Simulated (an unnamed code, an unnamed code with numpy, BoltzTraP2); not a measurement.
# Band extrema and thermoelectric coefficients of Li3SF (invented, antiperovskite type)

Aim: where do the bands of Li3SF (invented, antiperovskite type) have their extrema, how heavy are electrons and holes, and what Seebeck coefficient follows?

Main program and level: unnamed code; DFT PBEsol, scalar-relativistic, plane waves, PAW.

This is a report of a sequence of runs, with most program output left out.

## 1. Starting point

It takes space group Pm-3m (No. 221, cubic). Conventional cell: a = 5.200 Å, b = 5.200 Å, c = 5.200 Å, α = 90.00°, β = 90.00°, γ = 90.00°. Nearest to F lie 12 Li at 3.68 Å. Nearest to S lie 6 Li at 2.60 Å. Nearest to Li lie 2 S at 2.60 Å. Farther neighbours and most contacts between anions are not listed.

## 2. A first look on a coarse mesh

A coarse mesh with broad smearing shows cheaply whether there is a gap and how far the cell is from rest. The later settings follow from it.

Input file input.yaml:

```yaml
crystal:
  lattice:
    - [5.2, 0.0, 0.0]
    - [0.0, 5.2, 0.0]
    - [0.0, 0.0, 5.2]
  atoms:
    - { symbol: F, position: [0.0, 0.0, 0.0] }
    - { symbol: S, position: [0.5, 0.5, 0.5] }
    - { symbol: Li, position: [0.5, 0.5, 0.0] }
    - { symbol: Li, position: [0.5, 0.0, 0.5] }
    - { symbol: Li, position: [0.0, 0.5, 0.5] }
kpoints:
  mp_grid: { grid: [4, 4, 4] }
hamiltonian:
  xc: pbesol
scf:
  occupations: { method: gaussian, width: 0.1 }
output:
  forces: true
  stress: true
  eigenvalues: true
```

The run is started by

```bash
$ dft run input.yaml --threads 4 --pin off --max-ram 9216MiB --backend cpu --events-out ev --progress --plain --runs-dir out
```

Run time: 0.28 s. Hardware: 4 threads of AMD EPYC 9R45, shared host; peak memory 0.43 GiB.

A gap read on the k-mesh alone can miss the band edges.

Numbers from this step:

| Property | Result |
| --- | --- |
| free energy | -2297.5545 eV |
| pressure | -5.545 GPa |
| energy per atom | -459.5109 eV |
| volume per atom | 28.12 Å³ |
| VBM k | 0, -0.5, -0.5 |
| CBM k | 0, 0, 0 |
| gap on the ground-state mesh | 2.600 eV |
| direct gap on the ground-state mesh | 2.609 eV |

The cell starts stretched (-5.5 GPa), and the mesh shows a gap of 2.60 eV.

## 3. Relaxing the structure

Band edges move by tens of meV for each per cent of volume, so cell and ions are relaxed before anything is read from the bands.

input.yaml, the sections that differ from step 2:

```yaml
kpoints:
  mp_grid: { grid: [6, 6, 6] }
scf:
  occupations: { method: gaussian, width: 0.02 }
output:
  forces: true
  stress: true
  eigenvalues: true
  write_density: true
  write_potential: true
  elf: true
  volumetric_format: npy
relax:
  adjacent_minimum: "off"
  f_tol: 0.005
  max_steps: 80
  cell: { stress_tol: 0.05 }
# crystal, hamiltonian: as in step 2
```

Run time: 2.8 s. Hardware: 4 threads; peak memory 0.5 GiB; 9.2 s of CPU time.

Step by step:

```tsv
step	energy less that of the first step (eV)	largest force component (eV/Å)	pressure (GPa)	volume (Å³)
1	0.0000	0.0000	-5.55	140.61
2	-0.6570	0.0000	-4.88	121.03
3	-1.1294	0.0000	-3.17	103.36
4	-1.2956	0.0000	0.63	87.49
5	-1.2969	0.0000	-0.14	89.78
6	-1.2975	0.0000	-0.01	89.37
7*	-1.2914	0.0000	-0.15	89.37
8	-1.2920	0.0000	0.01	88.90
9*	-1.2916	0.0000	0.00	88.90
```

Relaxation steps marked * repeat the geometry before them on a plane-wave basis chosen anew for their cell, so energy and pressure can jump there.

The run keeps the 48 symmetry operations that it works with, so distortions that break them were not tested.

```tsv
cell as run	before	after	change
a (Å)	5.200	4.463	-14.2 %
b (Å)	5.200	4.463	-14.2 %
c (Å)	5.200	4.463	-14.2 %
volume (Å³/atom)	28.12	17.78	-36.8 %
```

Final coordinates:

```xyz
5
Lattice="4.4631 0.0000 0.0000 0.0000 4.4631 0.0000 0.0000 0.0000 4.4631" Properties=species:S:1:pos:R:3 pbc="T T T"
F     0.0000    0.0000    0.0000
S     2.2316    2.2316    2.2316
Li    2.2316    2.2316    0.0000
Li    2.2316    0.0000    2.2316
Li    0.0000    2.2316    2.2316
```

Numbers from this step:

- free energy: -2298.8461 eV
- pressure: 0.001699 GPa
- energy per atom: -459.7692 eV
- volume per atom: 17.78 Å³
- gap on the ground-state mesh: 3.901 eV
- direct gap on the ground-state mesh: 4.086 eV

Valence density in the ac plane at fractional y = 0.500, with atoms of S and Li within 0.2 Å of it. It is the smooth field of the valence electrons, not physical close to the nuclei.

Ten steps, logarithmic in the rise over the least value, from '0' (0.0 e/Å³) to '9' (7.0 e/Å³), each cell a mean:
```
00000388620000
00000145310000
00011233221000
00112344432100
21123555543212
75234555654236
97335643554358
96235654554348
42134566553213
00123455432100
00012333321100
00001123211000
00000267510000
00000499720000
```
Columns run along a (4.5 Å), rows up along c (4.5 Å). Atoms in or near the plane, at fractional coordinates: S at (0.50, 0.50), Li at (0.50, 0.00), Li at (0.00, 0.50).

ELF in the ac plane at fractional y = 0.500, with atoms of S and Li within 0.2 Å of it. It is the smooth field of the valence electrons, not physical close to the nuclei.

Values in units of 1e-1, 14 rows by 14 columns, each cell a mean:
```
0.1 0.1 0.2 0.2 0.2 2.1 7.8 8.7 5.9 0.7 0.1 0.2 0.2 0.1
0.1 0.2 0.5 1.2 1.2 0.8 1.7 2.3 1.1 0.9 1.4 0.9 0.3 0.2
0.1 0.3 1.5 4.0 5.3 5.0 4.1 3.9 4.4 5.2 5.0 2.9 0.9 0.2
0.1 0.3 2.6 6.4 7.7 8.3 8.5 8.5 8.4 8.1 7.4 5.0 1.4 0.1
1.4 0.5 2.0 7.1 8.3 8.6 8.4 8.2 8.5 8.5 8.1 5.2 0.9 0.7
8.4 3.5 1.1 6.9 8.6 8.2 5.6 4.3 6.9 8.5 8.4 4.4 1.1 5.9
9.7 6.4 1.1 6.7 8.6 7.4 2.0 0.4 4.3 8.2 8.5 3.9 2.3 8.7
9.5 5.2 1.1 6.8 8.6 7.8 3.7 2.0 5.6 8.4 8.5 4.1 1.7 7.8
4.0 1.1 1.5 7.1 8.5 8.6 7.8 7.4 8.2 8.6 8.3 5.0 0.8 2.1
0.2 0.3 2.5 6.7 8.0 8.5 8.6 8.6 8.6 8.3 7.7 5.3 1.2 0.2
0.1 0.4 2.1 5.2 6.7 7.1 6.8 6.7 6.9 7.1 6.4 4.0 1.2 0.2
0.1 0.2 0.7 2.1 2.5 1.5 1.1 1.1 1.1 2.0 2.6 1.5 0.5 0.2
0.1 0.1 0.2 0.4 0.3 1.1 5.2 6.4 3.5 0.5 0.3 0.3 0.2 0.1
0.1 0.1 0.1 0.1 0.2 4.0 9.5 9.7 8.4 1.4 0.1 0.1 0.1 0.1
```
Columns run along a (4.5 Å), rows up along c (4.5 Å). Atoms in or near the plane, at fractional coordinates: S at (0.50, 0.50), Li at (0.50, 0.00), Li at (0.00, 0.50).

Electrostatic potential energy in the ac plane at fractional y = 0.500, with atoms of S and Li within 0.2 Å of it. With pseudopotentials it is smooth inside the atoms' cores, unlike the true potential.

Values in eV, 14 rows by 14 columns, each cell a mean:
```
  5   5   4   3   0 -11 -25 -29 -20  -5   1   4   5   5
  5   5   4   3   2  -3 -11 -14  -8  -1   2   4   4   5
  3   4   4   4   3   1  -1  -1   0   2   3   4   4   4
  1   2   3   4   3   1  -3  -4  -2   2   3   3   2   1
 -7  -3   1   2   0  -8 -20 -23 -16  -4   2   2  -1  -5
-24 -16  -3   0  -5 -25 -35 -34 -34 -16  -2   0  -8 -20
-35 -24  -7  -1 -10 -32 -31 -26 -34 -23  -4  -1 -14 -29
-30 -20  -5   0  -8 -29 -33 -31 -35 -20  -3  -1 -11 -25
-14  -8   0   2  -1 -15 -29 -32 -25  -8   1   1  -3 -11
 -1   0   2   3   2  -1  -8 -10  -5   0   3   3   2   0
  3   3   4   4   3   2   0  -1   0   2   4   4   3   3
  4   4   4   4   2   0  -5  -7  -3   1   3   4   4   4
  5   5   4   3   0  -8 -20 -24 -16  -3   2   4   5   5
  5   5   4   3  -1 -14 -30 -35 -24  -7   1   3   5   5
```
Columns run along a (4.5 Å; values clipped at the 3rd and 97th percentile), rows up along c (4.5 Å). Atoms in or near the plane, at fractional coordinates: S at (0.50, 0.50), Li at (0.50, 0.00), Li at (0.00, 0.50).

## 4. Relaxation

This relaxation starts from the cell in which the run before ended, with a plane-wave basis chosen for that cell.

Edit input.yaml of step 3 so:

```diff
@@ -2,5 +2,5 @@
   lattice:
-    - [5.2, 0.0, 0.0]
-    - [0.0, 5.2, 0.0]
-    - [0.0, 0.0, 5.2]
+    - [4.4631002012, 0.0, 0.0]
+    - [0.0, 4.4631002012, 0.0]
+    - [0.0, 0.0, 4.4631002012]
   atoms:
```

The job ended after 0.55 s (4 threads; peak memory 0.45 GiB; 1.6 s of CPU time).

Little changed from the start: no atom moved by 0.005 Å and no cell edge by 0.1 %.

Numbers from this step:

- pressure: 0.001700 GPa

## 5. Tighter thresholds

The runs that follow take small differences, which need a base closer to rest than an ordinary relaxation gives.

input.yaml, the sections that differ from step 4:

```yaml
scf:
  occupations: { method: fixed }
output:
  forces: true
  stress: true
  eigenvalues: true
relax:
  adjacent_minimum: "off"
  f_tol: 0.001
  max_steps: 60
  cell: { stress_tol: 0.01 }
# crystal, kpoints, hamiltonian: as in step 4
```

It took 0.52 s on 4 threads; peak memory 0.4 GiB; 1.6 s of CPU time.

Little changed from the start: no atom moved by 0.005 Å and no cell edge by 0.1 %.

This step gave:

```
pressure : 0.001701 GPa
```

## 6. Bands over the whole zone

A mesh of 12×12×12 points at fixed density shows where the extrema lie and feeds the interpolation.

input.yaml, the sections that differ from step 5:

```yaml
kpoints:
  mp_grid: { grid: [6, 6, 6] }
  band_path:
    path:
      - [[0.0, 0.0, 0.0], [0.0, 0.5, 0.0], [0.5, 0.5, 0.0], [0.0, 0.0, 0.0], [0.5, 0.5, 0.5], [0.0, 0.5, 0.0]]
      - [[0.5, 0.5, 0.5], [0.5, 0.5, 0.0]]
    npoints: 8
scf:
  occupations: { method: gaussian, width: 0.01 }
  n_extra_bands: 11
output:
  eigenvalues: true
  boltztrap: { nscf_kmesh: [12, 12, 12] }
checkpoint:
  read: start.run
  write: ck
  compress: false
  write_wavefunctions: false
  write_every: 100000
# crystal, hamiltonian: as in step 5
# relax: removed
```

The job ended after 0.75 s (4 threads; peak memory 0.4 GiB; 2.5 s of CPU time).

This step gave:

* free energy: -2298.8460 eV

Electronic bands along the path, in eV, zero at the Fermi level of the run; v1 is the highest filled band, c1 the lowest empty one:

```tsv
point	v4	v3	v2	v1	c1	c2	c3	c4
Γ	-3.35	-2.14	-2.14	-2.14	1.95	5.79	5.79	8.12
halfway	-3.21	-2.37	-2.23	-2.23	2.77	5.47	5.99	6.47
X	-3.02	-2.58	-2.37	-2.37	4.37	4.45	5.69	5.69
halfway	-2.95	-2.34	-2.20	-2.17	3.07	4.86	5.64	5.65
M	-2.88	-2.32	-1.95	-1.95	2.19	5.61	5.61	5.99
halfway	-3.10	-2.45	-2.27	-2.06	3.09	4.70	5.70	6.45
Γ	-3.35	-2.14	-2.14	-2.14	1.95	5.79	5.79	8.12
halfway	-3.21	-2.27	-2.21	-2.21	3.30	4.49	4.49	5.84
R	-2.74	-2.64	-2.64	-2.64	3.25	3.25	3.25	7.96
halfway	-2.88	-2.50	-2.17	-2.10	3.17	3.85	4.47	6.14
X	-3.02	-2.58	-2.37	-2.37	4.37	4.45	5.69	5.69
jump to R	-2.74	-2.64	-2.64	-2.64	3.25	3.25	3.25	7.96
halfway	-2.81	-2.49	-2.15	-2.15	2.69	3.92	3.92	6.79
M	-2.88	-2.32	-1.95	-1.95	2.19	5.61	5.61	5.99
```

On this path the gap is indirect, 3.90 eV, with the valence top at M and the conduction bottom at Γ. The least direct gap is 4.09 eV.

## 7. Curvature at the band edges

Central differences along 13 directions give the curvature at each extremum. Two step lengths are used, which the caption names.

input.yaml, the sections that differ from step 6:

```yaml
kpoints:
  mp_grid: { grid: [6, 6, 6] }
output:
  eigenvalues: true
  eigenstates:
    kpoints:
      - [0.0, 0.0, 0.0]
      - [0.005682596, 0.0, 0.0]
      - [0.0, 0.005682596, 0.0]
      - [0.0, 0.0, 0.005682596]
      - [0.004018202, 0.004018202, 0.0]
      - [0.004018202, -0.004018202, 0.0]
      - [0.004018202, 0.0, 0.004018202]
      - [0.004018202, 0.0, -0.004018202]
      [... 151 more points cut here ...]
# crystal, hamiltonian, scf, checkpoint: as in step 6
```

Elapsed: 0.89 s, on 4 threads; peak memory 0.47 GiB.

This step gave:

```yaml
gap: 3.901 eV
least_direct_gap_at_the_extrema: 4.086 eV
```

Principal masses from central differences at 0.008 and 0.03 1/Å; none where several bands meet, where no mass tensor could be fitted or where the gap at the point is too small for a parabola. Band extrema:

```tsv
band	point	k1	k2	k3	valleys in the zone	degeneracy	E - E_VBM (eV)	direct gap there (eV)	m1 (m_e)	m2 (m_e)	m3 (m_e)	DOS mass of one valley (m_e)	conductivity mass (m_e)	non-parabolicity (1/eV)
conduction	Γ	0	0	0	1	1	3.901	4.086	0.515	0.515	0.515	0.515	0.515	-
conduction	M	0	-0.5	-0.5	3	1	4.14	4.14	0.485	0.485	0.802	0.573	0.558	-
valence	M	0	-0.5	-0.5	3	2	0	4.14	-	-	-	-	-	-
```

Cartesian directions of the cell. Directional masses, by row:

```tsv
band	point	branch from the edge	offset from the edge (eV)	m along 100 (m_e)	m along 010 (m_e)	m along 001 (m_e)	m along 110 (m_e)	m along 101 (m_e)	m along 011 (m_e)	m along 111 (m_e)
conduction	Γ	1	0	0.515	0.515	0.515	0.515	0.515	0.515	0.515
conduction	M	1	0	0.802	0.485	0.485	0.604	0.604	0.485	0.558
valence	M	1	0	2.37	1.82	1.82	2.11	2.11	6.18	3.97
valence	M	2	0	2.37	1.7	1.7	2	2	1.01	1.26
```

The band alignment (eV, zero at the valence-band maximum):

```tsv
	energy (eV)
conduction Γ	3.90
conduction M	4.14
valence M	0.00
valence M	0.00
```

The refined gap is 3.901 eV, within a few meV of the value on the ground-state mesh.

## 8. Boltzmann transport at constant relaxation time

Boltzmann transport with one relaxation time: doping only moves the chemical potential, and τ drops out of the Seebeck and Hall coefficients.

This step: DFT PBEsol, scalar-relativistic, plane waves, PAW (unnamed code with numpy post-processing).

This step gave:

- hole density-of-states mass at 300 K: 8.66 m_e, all valleys
- electron density-of-states mass at 300 K: 0.525 m_e, all valleys; rough where light
- gap used: 3.901 eV

Rigid bands, constant relaxation time; rows that the mesh does not resolve are left out; x, y and z agree. Transport, by row, the first 40 of 48 rows:

```tsv
T (K)	doping (cm^-3, + holes)	mu - E_VBM (eV)	S x (uV/K)	sigma/tau x (1/(Ω m s))	kappa_e/tau x (W/(m K s))	S² sigma/tau x (W/(m K² s))	R_H, B along z (cm³/C)	Lorenz number (1e-8 V²/K²)	conductivity mass (m_e)	minority/majority carriers	mean S with tau ~ 1/DOS (uV/K)
300	-1.00e21	4.316	-41.6	4.57e19	3.26e14	7.92e10	-0.00615	2.38	0.616	2.00e-73	-20
300	-3.00e20	4.163	-65	1.46e19	1.15e14	6.17e10	-0.0207	2.62	0.579	2.40e-70	8.3
300	-1.00e20	4.043	-75.2	5.12e18	3.69e13	2.90e10	-0.0624	2.4	0.55	7.70e-68	-40.3
300	-3.00e19	3.957	-138.5	1.58e18	9.86e12	3.02e10	-0.208	2.09	0.536	7.10e-66	-100.4
300	-1.00e19	3.911	-218.8	5.30e17	3.10e12	2.54e10	-0.624	1.95	0.532	1.30e-64	-175.5
300	-3.00e18	3.873	-317.2	1.59e17	9.03e11	1.60e10	-2.08	1.89	0.53	1.80e-63	-270.7
300	-1.00e18	3.843	-410.3	5.32e16	2.98e11	8.95e9	-6.24	1.87	0.53	1.80e-62	-362.7
300	-1.00e17	3.783	-608	5.32e15	2.97e10	1.96e9	-62.4	1.86	0.53	1.80e-60	-559.9
300	1.00e17	0.2266	970.2	1.22e15	6.16e9	1.15e9	49.3	1.68	2.31	1.80e-60	909.4
300	1.00e18	0.167	771.8	1.22e16	6.16e10	7.27e9	4.93	1.68	2.31	1.80e-62	711
300	3.00e18	0.1386	677.1	3.66e16	1.85e11	1.68e10	1.64	1.68	2.31	2.00e-63	616.4
300	1.00e19	0.1074	573.5	1.22e17	6.16e11	4.01e10	0.493	1.68	2.31	1.80e-64	512.8
300	3.00e19	0.0787	479.1	3.66e17	1.85e12	8.39e10	0.164	1.68	2.31	2.00e-65	418.5
300	1.00e20	0.0468	376.2	1.21e18	6.16e12	1.72e11	0.0492	1.69	2.32	1.70e-66	316.1
300	3.00e20	0.016	284	3.60e18	1.85e13	2.90e11	0.0163	1.71	2.35	1.80e-67	224.7
300	1.00e21	-0.0228	188.4	1.15e19	6.17e13	4.07e11	0.00481	1.79	2.45	1.20e-68	129.8
600	-1.00e21	4.306	-79.3	4.51e19	6.21e14	2.83e11	-0.00616	2.3	0.625	1.60e-36	-32.8
600	-3.00e20	4.139	-120.9	1.44e19	2.25e14	2.11e11	-0.0207	2.6	0.586	1.40e-34	-23.6
600	-1.00e20	4.019	-158.5	5.01e18	7.97e13	1.26e11	-0.0623	2.65	0.562	4.10e-33	-78.2
600	-3.00e19	3.921	-234.1	1.54e18	2.25e13	8.41e10	-0.208	2.44	0.55	9.10e-32	-164.2
600	-1.00e19	3.853	-320.3	5.15e17	7.27e12	5.29e10	-0.624	2.35	0.547	1.00e-30	-252.1
600	-3.00e18	3.786	-421.1	1.55e17	2.15e12	2.75e10	-2.08	2.32	0.545	1.20e-29	-353.3
600	-1.00e18	3.728	-514.9	5.17e16	7.15e11	1.37e10	-6.24	2.31	0.545	1.10e-28	-447.2
600	-1.00e17	3.608	-713	5.17e15	7.14e10	2.63e9	-62.4	2.3	0.545	1.10e-26	-645.3
600	1.00e17	0.5204	1062	8.74e14	6.73e9	9.86e8	43.7	1.28	3.22	1.20e-26	1001
600	1.00e18	0.4013	863.4	8.74e15	6.73e10	6.52e9	4.37	1.28	3.22	1.20e-28	802.7
600	3.00e18	0.3445	768.8	2.62e16	2.02e11	1.55e10	1.46	1.28	3.22	1.30e-29	708
600	1.00e19	0.2822	665	8.74e16	6.73e11	3.86e10	0.436	1.28	3.22	1.10e-30	604.3
600	3.00e19	0.2253	570.4	2.62e17	2.02e12	8.52e10	0.145	1.28	3.23	1.30e-31	509.8
600	1.00e20	0.1626	467	8.70e17	6.71e12	1.90e11	0.0434	1.29	3.24	1.10e-32	406.4
600	3.00e20	0.1046	373.1	2.59e18	2.00e13	3.60e11	0.0143	1.29	3.27	1.20e-33	312.8
600	1.00e21	0.0384	272.1	8.36e18	6.51e13	6.19e11	0.00415	1.3	3.37	1.00e-34	212.6
900	-1.00e21	4.287	-111.3	4.42e19	8.77e14	5.48e11	-0.00616	2.21	0.638	4.80e-24	-44
900	-3.00e20	4.104	-169.4	1.41e19	3.13e14	4.05e11	-0.0207	2.47	0.6	1.70e-22	-60.3
900	-1.00e20	3.974	-229.5	4.86e18	1.15e14	2.56e11	-0.0623	2.62	0.58	2.70e-21	-122.5
900	-3.00e19	3.858	-315.4	1.48e18	3.50e13	1.47e11	-0.208	2.63	0.571	4.10e-20	-213.9
900	-1.00e19	3.766	-404.4	4.96e17	1.17e13	8.12e10	-0.624	2.62	0.568	4.00e-19	-304.7
900	-3.00e18	3.67	-506.1	1.49e17	3.50e12	3.82e10	-2.08	2.61	0.567	4.60e-18	-407.1
900	-1.00e18	3.584	-600.2	4.98e16	1.17e12	1.79e10	-6.24	2.61	0.566	4.20e-17	-501.4
900	-1.00e17	3.405	-798.3	4.98e15	1.17e11	3.17e9	-62.4	2.61	0.566	4.20e-15	-699.6
```

Mean of the diagonal. Seebeck coefficient against p-type doping:

```tsv
p-type doping (cm^-3)	300 K (μV/K)	600 K (μV/K)	900 K (μV/K)
1.0e17	970	1062	1102
1.0e18	772	863	904
3.0e18	677	769	809
1.0e19	574	665	706
3.0e19	479	570	611
1.0e20	376	467	507
3.0e20	284	373	413
1.0e21	188	272	310
```

(Part 1 of 2 ends here.)

[Launcher and loader lines and one remark on files are left out of these logs.]

[Logs are printed without paths, hosts, clocks, repeated set-up lines and the standing remarks that a program may print on its own settings, such as how far it seeks lower states.]

[Hosts, paths, dates, database ids (printed as entryN), source tags and the programs' standing remarks are cut or masked in the printed files.]
